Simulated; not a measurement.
## YP (model cell, started as wurtzite): phonon inputs changed

Wanted: the effect of changed and faulty phonon settings on YP (model cell, started as wurtzite).

Program: an electronic-structure code. Level of theory: DFT PBEsol, scalar-relativistic, plane waves, PAW. Results are calculated unless marked as measured.

The structure was built from a prototype and need not be the compound's stable phase.

## (1) The structure

The structure is hexagonal, space group P6_3/mmc (No. 194). Conventional cell: a = 4.746 Å, b = 4.746 Å, c = 5.545 Å, α = 90.00°, β = 90.00°, γ = 120.00°. Nearest to Y lie 5 P at 2.74 to 2.77 Å. Nearest to P lie 5 Y at 2.74 to 2.77 Å. Farther neighbours are not listed.

## (2) Phonons on a q mesh

The cell comes from relaxations at this level that are not shown. The mesh has a single point along some directions, so zone-edge points there are not solved. Linear response on a 2×2×1 q mesh gives force constants as far as a supercell of that size would.

input.yaml reads:

```yaml
crystal:
  lattice:
    - [4.7464686922, -3.1321e-06, 0.0]
    - [-2.3732316337, 4.1105640318, 0.0]
    - [0.0, 0.0, 5.5454085333]
  atoms:
    - { symbol: "Y", position: [0.3333333333, 0.6666666667, -0.0625] }
    - { symbol: "Y", position: [0.6666666667, 0.3333333333, 0.4375] }
    - { symbol: P, position: [0.3333333333, 0.6666666667, 0.4375] }
    - { symbol: P, position: [0.6666666667, 0.3333333333, 0.9375] }
kpoints:
  mp_grid: { grid: [10, 10, 8] }
hamiltonian:
  xc: pbesol
scf:
  occupations: { method: methfessel_paxton, width: 0.15 }
output:
  eigenvalues: true
phonons:
  method: dfpt
  qmesh: [2, 2, 1]
  temperatures: { t_max: 1000, t_step: 50 }
  qpath:
    path:
      - [[0.0, 0.0, 0.0], [0.5, 0.0, 0.0], [0.33333333, 0.33333333, 0.0], [0.0, 0.0, 0.0], [0.0, 0.0, 0.5], [0.5, 0.0, 0.5], [0.33333333, 0.33333333, 0.5], [0.0, 0.0, 0.5]]
      - [[0.5, 0.0, 0.5], [0.5, 0.0, 0.0]]
      - [[0.33333333, 0.33333333, 0.5], [0.33333333, 0.33333333, 0.0]]
    npoints: 10
```

On the command line:

```console
> dft run input.yaml --threads 4 --pin off --max-ram 7168MiB --backend cpu --events-out ev --progress --plain --runs-dir out
```

Numbers of over 12 decimals in the logs are rounded to 6 here.

The program printed:

```text
Engine: dft, aarch64-unknown-linux-gnu
Pseudopotentials: kind: paw
Pseudopotential: Y, paw, valence charge 11, recommended cutoff 420 eV (normal), Y.paw
Pseudopotential: P, paw, valence charge 5, recommended cutoff 420 eV (normal), P.paw
Functional definition: PBEsol
  exchange = pbesol_x
  correlation = pbesol_c
Crystal: 4 atoms, lattice volume = 108.195 Å³
Basis set: ecut = 420 eV, 2077 PW (Γ), exchange–correlation on 64×64×80 points (8 copies of the dense FFT grid, shifted against one another)
Bands: 20, of which v1, the nominal top of the filled ones, is band 16 counted from 1 (15 counted from 0)
Symmetry: 24 space group operations
k-points: 70 of 800
Non-local potential: Y, projectors of the file, l = 0: 3, l = 1: 2, l = 2: 2, l = 3: 1
Non-local potential: P, projectors of the file, l = 0: 2, l = 1: 2, l = 2: 2
PAW form: soft (Blöchl's): semilocal exchange-correlation on the pseudo side does not see the compensation charge
PAW frozen core: Y, regenerated for the run's functional, and the local potential with it (the file was generated under x = pbe(κ = 0.804, μ = 0.219515), c = pbe(β = 0.066725))
PAW frozen core: P, regenerated for the run's functional, and the local potential with it (the file was generated under x = pbe(κ = 0.804, μ = 0.219515), c = pbe(β = 0.066725))
PAW one-centre angular grid: Y, 590 points (default); XC on 64 Gauss nodes
PAW one-centre angular grid: P, 110 points (default); XC on 64 Gauss nodes
Initial density: superposition of atomic densities (neutral atoms: chi_scale 0, normalization atom), corrected by the library's trained network
Initial wavefunctions: pseudopotential atomic-orbital guess
Functional: x = pbesol(κ = 0.804, μ = 0.123457), c = pbesol(β = 0.046)
SCF iter   1: F=—  HF=-9075.803753 eV  |F-HF|=—  |Δ(HF+E_count)|=         —  Δρ=3.87e-3  dr2=2.99e-2  ethr=1.77e-3  ⟨swp⟩=6.2  Hψ=7526  notcnv=0
preconditioner: auto → Resta (q_TF=auto, 2.227 Å⁻¹)  ε∞=6.6  [insulator: Δε(μ)=0.143 eV  Ē_g=6.056 eV  σ=0.150 eV  W_gap=0.70  n_scr=20 (ndim 8)  ℏωp=14.3 eV  f_vac=0.025  D(μ)=0.14/eV (n_scr^D=0)  ε∞_Penn≈6.6]
SCF iter   2: F=—  HF=-9075.796652 eV  |F-HF|=—  |Δ(HF+E_count)|=   7.10e-3  S|Δr|=    0.00e0  Δρ=1.65e-3  dr2=4.19e-3  ethr=9.35e-5  ⟨swp⟩=2.3  Hψ=2418  notcnv=0
SCF iter   3: F=—  HF=-9075.796337 eV  |F-HF|=—  |Δ(HF+E_count)|=   3.15e-4  S|Δr|=    0.00e0  Δρ=4.85e-4  dr2=2.95e-4  ethr=1.31e-5  ⟨swp⟩=2.0  Hψ=1947  notcnv=0
SCF iter   4: F=—  HF=-9075.796446 eV  |F-HF|=—  |Δ(HF+E_count)|=   1.09e-4  S|Δr|=    0.00e0  Δρ=8.16e-5  dr2=1.03e-5  ethr=9.23e-7  ⟨swp⟩=2.1  Hψ=1869  notcnv=0
SCF iter   5: F=—  HF=-9075.796455 eV  |F-HF|=—  |Δ(HF+E_count)|=   9.21e-6  S|Δr|=    0.00e0  Δρ=2.10e-5  dr2=1.12e-6  ethr=3.21e-8  ⟨swp⟩=2.1  Hψ=1807  notcnv=0
SCF iter   6: F=—  HF=-9075.796456 eV  |F-HF|=—  |Δ(HF+E_count)|=   7.25e-7  S|Δr|=    0.00e0  Δρ=7.55e-6  dr2=1.08e-7  ethr=3.51e-9  ⟨swp⟩=2.0  Hψ=1866  notcnv=0
SCF iter   7: F=—  HF=-9075.796456 eV  |F-HF|=—  |Δ(HF+E_count)|=   3.11e-8  S|Δr|=    0.00e0  Δρ=1.24e-6  dr2=2.15e-9  ethr=3.36e-10  ⟨swp⟩=2.4  Hψ=2121  notcnv=0
SCF iter   8: F=—  HF=-9075.796456 eV  |F-HF|=—  |Δ(HF+E_count)|=   1.08e-9  S|Δr|=    0.00e0  Δρ=2.34e-7  dr2=6.79e-11  ethr=6.73e-12  ⟨swp⟩=2.1  Hψ=1964  notcnv=0
SCF iter   9: F=-9075.796456 eV  HF=-9075.796456 eV  |F-HF|=5.46e-12  |Δ(HF+E_count)|=  1.27e-10  S|Δr|=    0.00e0  Δρ=5.03e-8  dr2=3.30e-12  ethr=1.00e-12  ⟨swp⟩=8.0  Hψ=7533  notcnv=0
SCF 1 converged in 9 iterations: F = -9075.796456 eV  dr2 = 3.30e-12
  greatest PAW one-centre occupation: 0.993 electrons in one spin orbital (limit 2), on the Y atom at site 1 (counted from 0), in its partial waves of l = 0
phonons: the bands overlap, so this run is a metal and interpolates without the dipole-dipole term. If the crystal is really an insulator or semiconductor, its LO-TO splitting is missing
NSCF: frozen V_eff on 70 k-points
WARN: eigensolver did not converge in 5 slots of this pass, the one above among them; of largest residual over every band (k=31): 1 band(s) unlocked (lowest unlocked band 19, counted from 0; max residual 1.54e-2 eV among the unlocked bands, 1.54e-2 eV over every band); of lowest unlocked band (k=16): band 19
NSCF: frozen V_eff on 260 k-points
DFPT response loops at q = (0, 0, 0) (fractional): preconditioner auto → Kerker (q_TF=auto, 2.227 Å⁻¹) (partly filled bands, converged f_vac=0.012); β = 1.00, the filter's whole step (`scf.mixing.beta` (0.50) is not read by the response loops under this deck's `scf.mixing.preconditioner`; to damp them name `kerker` or `kerker_dos`, under which they read `scf.mixing.beta`, and type it under 1.00, their step now; both keys bind the ground state too); Broyden in place of MSR1
NSCF: frozen V_eff on 520 k-points
DFPT response loops at q = (0, -0.5, 0) (fractional): mixed as the last ones told, above
SCF converged after 9 iterations
Stability not checked: this state was not tested for a lower state beside it, because cold or Methfessel-Paxton smearing, or corrected tetrahedra, fill the levels in a way that the test cannot read (fill_not_monotonic; see scf.lower_state_search)
Free energy (F): -9075.796456 eV
Harris-Foulkes:  -9075.796456 eV  (|F-HF|=5.46e-12)
Internal energy: -9075.796595 eV  (E = F + TS)
E sigma→0 (E₀):  -9075.796490 eV
Entropy (-TS):   0.000139 eV (0.035 meV/atom)
Fermi energy:    7.341926 eV
--- Per-component energies (eV) ---
  E_band       = -261.216620
  E_kinetic    = 752.311913
  E_local      = -1597.285102  (includes V_loc(G=0)·N_el)
  E_nonlocal   = 171.622966
  E_hartree    = 528.592185
  E_xc         = -467.586881
  E_vxc        = -520.469937  (∫ρ·V_xc dr)
  E_paw        = -6655.323045  (= ΣΔE_a)
  E_vpaw       = -124.580863  (= ΣTr[D̂ρ^β])
  E_aug_tail   = 0.000011  (compensation charges beyond the density's cutoff)
  E_ewald      = -1808.518379
  E_core_change = 0.389738  (= ΣΔE_core)
  E_smearing   = 0.000139  (= −TS)
  E_closure    = -0.000000  (closes the sum)
  Σ components = -9075.796456   (vs F -9075.796456, Δ=0.00e0)
--- Band table (eV; the first three rows and the last of 70) ---
  k-point 0: bands = [... 12 lower, 5.1947, 5.4416, 5.4416, 7.7901, 8.4996, 8.4996, 9.0304, 10.6060]
  k-point 1: bands = [... 12 lower, 5.1721, 5.3829, 5.3829, 7.1395, 8.6894, 8.6894, 9.1801, 11.1653]
  k-point 2: bands = [... 12 lower, 5.1204, 5.2552, 5.2552, 6.1004, 9.1997, 9.1997, 9.4338, 11.3807]
  k-point 69: bands = [... 12 lower, 5.3181, 5.3181, 5.7755, 5.7755, 8.7288, 8.7288, 10.7248, 10.7248]
--- Phonons (Γ-DFPT): 4 representative perturbations + reference (Σ response iterations 12) ---
  ASR residual: 2.667e-5 → 0.000e0 eV/Å²; symmetrization residual: 7.320e-6 eV/Å²
  ASR residual per site (eV/Å²): 9.10e-6 9.10e-6 2.67e-5 2.67e-5
  Γ frequencies (cm⁻¹): 0.00 0.00 0.00 121.67 121.67 148.61 233.51 271.88 271.88 277.91 277.91 290.02
--- Phonons (arbitrary-q DFPT): 2 irreducible q on the 2×2×1 mesh ---
  q = [0.0000, 0.0000, 0.0000] (star 1, of the zone-centre solve; hermiticity 1.97e-6, symmetrization 3.74e-8): -0.00 -0.00 0.00 121.67 121.67 148.61 233.51 271.88 271.88 277.91 277.91 290.02
  q = [0.0000, -0.5000, 0.0000] (star 3, 6 solved perturbations in 1350 linear systems a pass and spin channel, the states on 260 of 800 k-point pairs; hermiticity 2.40e-5, symmetrization 6.10e-6): 25.24 93.00 125.92 131.26 155.40 175.42 256.89 270.33 279.22 280.25 282.92 284.34
  sum rule: each row above includes the acoustic sum rule's correction from the zone centre's row sums; it moved no ω² by more than (0.48 cm⁻¹)²
  mesh force constants: q→R imaginary residual 1.18e-17; ASR residual 2.667e-5 → 0.000e0 eV/Å²; symmetrization residual 9.770e-15 eV/Å²
  interpolated dispersion: 93 rows × 12 modes
  density of states and harmonic sums: on the 16×16×11 q-mesh, interpolated from the force constants of a 2×2×1 supercell (no non-analytic term)
  largest difference from the sums on the solved wave vectors: F 8.09e-2 eV, S 1.45e-4 and C_V 6.45e-5 eV/K
  zero-point energy: 0.146358 eV/cell   skipped modes (ω ≤ 0): 3   left out of the sums: 8.88e-5 of the cell's modes: C_V's classical limit lies that fraction below 3 k_B per atom; for a crystal, a wire or a layer, F and S can be off by more, and a phonons.interpolated_qmesh denser along its periods is the remedy for the sampling
```

Elapsed: 88 s, on 4 threads of Arm Neoverse V2, shared host; peak memory 1.5 GiB.

Numbers from this step:

* volume per atom: 27.05 Å³
* gap on the k-mesh: 0 eV
* sum-rule residual before enforcement: 2.67e-5 eV/Å²
* point group: 6/mmm
* highest optical mode at the zone centre (no LO-TO term): 290.0 cm⁻¹
* lowest optical zone-centre mode: 121.7 cm⁻¹
* lowest mode on the q mesh (acoustic modes at Γ apart): 25.24 cm⁻¹
* highest frequency at a solved wavevector (no LO-TO term at Γ): 290.0 cm⁻¹

Frequencies (cm⁻¹) solved at each irreducible wavevector; negative means imaginary. Frequencies by wavevector, by row:

| q in reciprocal lattice units | star | mode 1 | mode 2 | mode 3 | mode 4 | mode 10 | mode 11 | mode 12 |
| --- | --- | --- | --- | --- | --- | --- | --- | --- |
| 0 0 0 | 1 | 0 | 0 | 0 | 121.7 | 277.9 | 277.9 | 290 |
| 0 -0.5 0 | 3 | 25.2 | 93 | 125.9 | 131.3 | 280.2 | 282.9 | 284.3 |

Symmetry leaves 2 wavevectors to solve. The lowest mode among them, the acoustic zeros apart, lies at q = (0, -0.5, 0) and is real, 25.2 cm⁻¹.

## (3) Test: Fermi-Dirac smearing 0.025 eV

The change under test: Fermi-Dirac smearing 0.025 eV. Smearing changes how the states near the Fermi level or the gap screen a displacement.

input.yaml: that of step 2 with these lines changed.

```diff
@@ -15,3 +15,3 @@
 scf:
-  occupations: { method: methfessel_paxton, width: 0.15 }
+  occupations: { method: fermi_dirac, width: 0.025 }
 output:
```

The program printed:

```text
[...]
Crystal: 4 atoms, lattice volume = 108.195 Å³
Basis set: ecut = 420 eV, 2077 PW (Γ), exchange–correlation on 64×64×80 points (8 copies of the dense FFT grid, shifted against one another)
Bands: 20, of which v1, the nominal top of the filled ones, is band 16 counted from 1 (15 counted from 0)
Symmetry: 24 space group operations
k-points: 70 of 800
[...]
SCF iter   1: F=—  HF=-9075.804090 eV  |F-HF|=—  |Δ(HF+E_count)|=         —  Δρ=3.88e-3  dr2=3.00e-2  ethr=1.77e-3  ⟨swp⟩=6.6  Hψ=7757  notcnv=0
[...]
SCF iter   9: F=-9075.796744 eV  HF=-9075.796744 eV  |F-HF|=5.46e-12  |Δ(HF+E_count)|=  1.11e-10  Δρ=4.88e-8  dr2=3.05e-12  ethr=1.00e-12  ⟨swp⟩=7.2  Hψ=7176  notcnv=0
the search or the solves at the SCF's close seem to have found levels that the self-consistency loop had missed (the run counts 1). By its estimate they hold under 1e-12 electrons; where the run keeps them, the occupations were computed again with them
SCF 1 converged in 9 iterations: F = -9075.796744 eV  dr2 = 3.05e-12
[...]
NSCF: frozen V_eff on 70 k-points
[...]
SCF converged after 9 iterations
Free energy (F): -9075.796744 eV
[...]
Internal energy: -9075.796489 eV  (E = F + TS)
E sigma→0 (E₀):  -9075.796617 eV
Entropy (-TS):   -0.000255 eV (-0.064 meV/atom)
Fermi energy:    7.352401 eV
[...]
--- Band table (eV; the first three rows and the last of 70) ---
  k-point 0: bands = [... 12 lower, 5.1946, 5.4415, 5.4415, 7.7899, 8.4996, 8.4996, 9.0304, 10.6059]
  k-point 1: bands = [... 12 lower, 5.1720, 5.3828, 5.3828, 7.1393, 8.6894, 8.6894, 9.1801, 11.1653]
  k-point 2: bands = [... 12 lower, 5.1203, 5.2551, 5.2551, 6.1002, 9.1997, 9.1997, 9.4338, 11.3807]
  k-point 69: bands = [... 12 lower, 5.3180, 5.3180, 5.7754, 5.7754, 8.7288, 8.7288, 10.7248, 10.7248]
[...]
ASR residual: 2.618e-5 → 0.000e0 eV/Å²; symmetrization residual: 6.618e-6 eV/Å²
  ASR residual per site (eV/Å²): 1.18e-5 1.18e-5 2.62e-5 2.62e-5
[...]
--- Phonons (arbitrary-q DFPT): 2 irreducible q on the 2×2×1 mesh ---
[...]
interpolated dispersion: 93 rows × 12 modes
[...]
```

Elapsed: 88 s, on 4 threads; peak memory 1.5 GiB.

This step gave:

- sum-rule residual before enforcement: 2.62e-5 eV/Å²

Frequencies (cm⁻¹) solved at each irreducible wavevector; negative means imaginary. Frequencies by wavevector, by row:

| q in reciprocal lattice units | star | mode 1 | mode 2 | mode 3 | mode 4 | mode 10 | mode 11 | mode 12 |
| --- | --- | --- | --- | --- | --- | --- | --- | --- |
| 0 0 0 | 1 | 0 | 0 | 0 | 121.7 | 278 | 278 | 290 |
| 0 -0.5 0 | 3 | 25.2 | 93 | 125.9 | 131.3 | 280.2 | 283 | 284.3 |

Patterns of degenerate modes are one choice out of their space. The modes at Γ (shares of kinetic energy by element, %):

| mode | frequency (cm⁻¹) | symmetry | Y % | P % |
| --- | --- | --- | --- | --- |
| 1 | 0.0 | acoustic | 74 | 26 |
| 2 | 0.0 | acoustic | 74 | 26 |
| 3 | 0.0 | acoustic | 74 | 26 |
| 4 | 121.7 | E2g | 82 | 18 |
| 5 | 121.7 | E2g | 82 | 18 |
| 6 | 148.6 | B1g | 87 | 13 |
| 7 | 234.2 | A2u | 26 | 74 |
| 8 | 272.1 | E2g | 18 | 82 |
| 9 | 272.1 | E2g | 18 | 82 |
| 10 | 278.0 | E1u | 26 | 74 |
| 11 | 278.0 | E1u | 26 | 74 |
| 12 | 290.0 | B1g | 13 | 87 |

Displacements in mode 4 (121.7 cm⁻¹), the largest set to 1:
```
Y1   0.00  1.00  0.00
Y2   0.00 -1.00  0.00
P3   0.00 -0.80  0.00
P4   0.00  0.80  0.00
```

Displacements in mode 6 (148.6 cm⁻¹), the largest set to 1:
```
Y1   0.00  0.00  1.00
Y2   0.00  0.00 -1.00
P3   0.00  0.00  0.67
P4   0.00  0.00 -0.67
```

With Fermi-Dirac smearing 0.025 eV the modes on the same q mesh, paired by rank, move by up to 0.6 cm⁻¹.

## (4) Test: cold smearing 0.2 eV

The change under test: cold smearing 0.2 eV. Smearing changes how the states near the Fermi level or the gap screen a displacement.

input.yaml: that of step 3 with these lines changed.

```diff
@@ -15,3 +15,3 @@
 scf:
-  occupations: { method: fermi_dirac, width: 0.025 }
+  occupations: { method: cold, width: 0.2 }
 output:
```

The program printed:

```text
[...]
Crystal: 4 atoms, lattice volume = 108.195 Å³
Basis set: ecut = 420 eV, 2077 PW (Γ), exchange–correlation on 64×64×80 points (8 copies of the dense FFT grid, shifted against one another)
Bands: 20, of which v1, the nominal top of the filled ones, is band 16 counted from 1 (15 counted from 0)
Symmetry: 24 space group operations
k-points: 70 of 800
[...]
SCF iter   1: F=—  HF=-9075.803355 eV  |F-HF|=—  |Δ(HF+E_count)|=         —  Δρ=3.81e-3  dr2=2.87e-2  ethr=1.77e-3  ⟨swp⟩=6.1  Hψ=7449  notcnv=0
[...]
SCF iter  10: F=-9075.796390 eV  HF=-9075.796390 eV  |F-HF|=1.82e-12  |Δ(HF+E_count)|=  5.09e-11  S|Δr|=    0.00e0  Δρ=2.66e-8  dr2=6.09e-13  ethr=1.00e-12  ⟨swp⟩=7.7  Hψ=7173  notcnv=0
SCF 1 converged in 10 iterations: F = -9075.796390 eV  dr2 = 6.09e-13
[...]
SCF converged after 10 iterations
[...]
Free energy (F): -9075.796390 eV
[...]
Internal energy: -9075.798084 eV  (E = F + TS)
E sigma→0 (E₀):  -9075.796955 eV
Entropy (-TS):   0.001694 eV (0.424 meV/atom)
Fermi energy:    7.289308 eV
[...]
--- Band table (eV; the first three rows and the last of 70) ---
  k-point 0: bands = [... 12 lower, 5.1958, 5.4426, 5.4426, 7.7922, 8.4995, 8.4995, 9.0305, 10.6065]
  k-point 1: bands = [... 12 lower, 5.1731, 5.3839, 5.3839, 7.1412, 8.6894, 8.6894, 9.1803, 11.1649]
  k-point 2: bands = [... 12 lower, 5.1214, 5.2562, 5.2562, 6.1019, 9.1996, 9.1996, 9.4340, 11.3803]
  k-point 69: bands = [... 12 lower, 5.3190, 5.3190, 5.7767, 5.7767, 8.7288, 8.7288, 10.7249, 10.7249]
[...]
ASR residual: 1.876e-5 → 0.000e0 eV/Å²; symmetrization residual: 7.720e-6 eV/Å²
  ASR residual per site (eV/Å²): 9.75e-6 9.75e-6 1.88e-5 1.88e-5
[...]
--- Phonons (arbitrary-q DFPT): 2 irreducible q on the 2×2×1 mesh ---
[...]
interpolated dispersion: 93 rows × 12 modes
[...]
```

The job ended after 91 s (4 threads; peak memory 1.5 GiB).

Numbers from this step:

| Quantity | Value |
| --- | --- |
| sum-rule residual before enforcement | 1.88e-5 eV/Å² |
| highest optical mode at the zone centre (no LO-TO term) | 290.1 cm⁻¹ |
| lowest optical zone-centre mode | 121.5 cm⁻¹ |
| lowest mode on the q mesh (acoustic modes at Γ apart) | 25.18 cm⁻¹ |
| highest frequency at a solved wavevector (no LO-TO term at Γ) | 290.1 cm⁻¹ |

(Part 1 of 2 ends here.)

[Logs are printed without paths, hosts, clocks, repeated set-up lines and the standing remarks that a program may print on its own settings, such as how far it seeks lower states.]

[Hosts, paths, dates, database ids (printed as entryN), source tags and the programs' standing remarks are cut or masked in the printed files.]
